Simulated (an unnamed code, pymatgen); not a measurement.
**From a powder pattern to the unit cell**

The list is the powder pattern of one crystalline phase, taken with Cu Kα (mean) X-rays, λ = 1.54184 Å. Its formula is VInSi.

Simulated with pymatgen: kinematic powder X-ray diffraction, neutral independent atoms without anomalous dispersion, Lorentz-polarisation factor of an unpolarised beam without monochromator; no thermal factor. Listed are lines of intensity 2 or more between 0° and 90°, the first 20.

2θ in degrees (relative intensity): 8.862 (34), 17.777 (13), 26.803 (4.1), 28.681 (96), 36.001 (29), 38.574 (100), 38.878 (40), 39.955 (30), 43.052 (33), 45.713 (24), 53.785 (4.4), 54.021 (13), 55.232 (2.5), 56.153 (26), 59.388 (2.7), 61.311 (7.8), 64.261 (19), 65.476 (4.2), 68.532 (16), 69.589 (14)

Find the lattice, the cell and the symmetry.

A cell with tetragonal axes accounts for every line: 1/d² = (h² + k²)/a² + l²/c². Least squares over the listed lines gives 1/a² = 0.093180 and 1/c² = 0.010043 Å⁻².

| 2θ (°) | 1/d² obs | hkl | 1/d² calc |
| --- | --- | --- | --- |
| 8.862 | 0.01004 | 001 | 0.01004 |
| 17.777 | 0.04017 | 002 | 0.04017 |
| 26.803 | 0.09039 | 003 | 0.09039 |
| 28.681 | 0.10322 | 101 | 0.10322 |
| 36.001 | 0.16068 | 004 | 0.16068 |
| 38.574 | 0.18357 | 103 | 0.18357 |
| 38.878 | 0.18636 | 110 | 0.18636 |
| 39.955 | 0.19640 | 111 | 0.19640 |
| 43.052 | 0.22653 | 112 | 0.22653 |
| 45.713 | 0.25386 | 104 | 0.25386 |
| 53.785 | 0.34425 | 105 | 0.34425 |
| 54.021 | 0.34705 | 114 | 0.34704 |
| 55.232 | 0.36154 | 006 | 0.36154 |
| 56.153 | 0.37272 | 200 | 0.37272 |
| 59.388 | 0.41289 | 202 | 0.41289 |
| 61.311 | 0.43743 | 115 | 0.43743 |
| 64.261 | 0.47595 | 211 | 0.47594 |
| 65.476 | 0.49210 | 007 | 0.49210 |
| 68.532 | 0.53340 | 204 | 0.53340 |
| 69.589 | 0.54790 | 116 | 0.54790 |

Cell: a = 3.2760 Å, c = 9.9787 Å; volume 107.1 Å³.

In the true structure no condition holds for general hkl: the lattice is primitive. Further conditions: hk0: h+k=2n (conditions on zones mark glide planes, those on rows screw axes). Absences alone leave P4/n and P4/nmm; intensities must choose among them.

In the model, 2 formula units of VInSi fill the cell, 17.8 Å³ a site, density 6.01 g/cm³.

The structure behind the pattern is VInSi in P4/nmm (no. 129, origin choice 1):

```csv
site,atom,x,y,z
2c,In,0,1/2,0.7329
2c,V,0,1/2,0.4483
2a,Si,1/2,1/2,0
```

The structure is made up (other elements in a known structure type) and was relaxed with DFT (PBEsol) in that symmetry; it need not be stable.

Wall times of the underlying runs (VInSi), all on 4 threads of Arm Neoverse V1, shared host:

| program | run | level | atoms | k-mesh | cutoff | wall time |
| --- | --- | --- | --- | --- | --- | --- |
| pymatgen | X-ray powder pattern | – | – | – | – | 1.8 s |
| unnamed code | cell relaxation | PBEsol, spin-polarised | 6 | 8×8×4 | 420 eV | 94 s |

[Logs are printed without paths, hosts, clocks, repeated set-up lines and the standing remarks that a program may print on its own settings, such as how far it seeks lower states.]

[A formula made up here can match a known compound.]
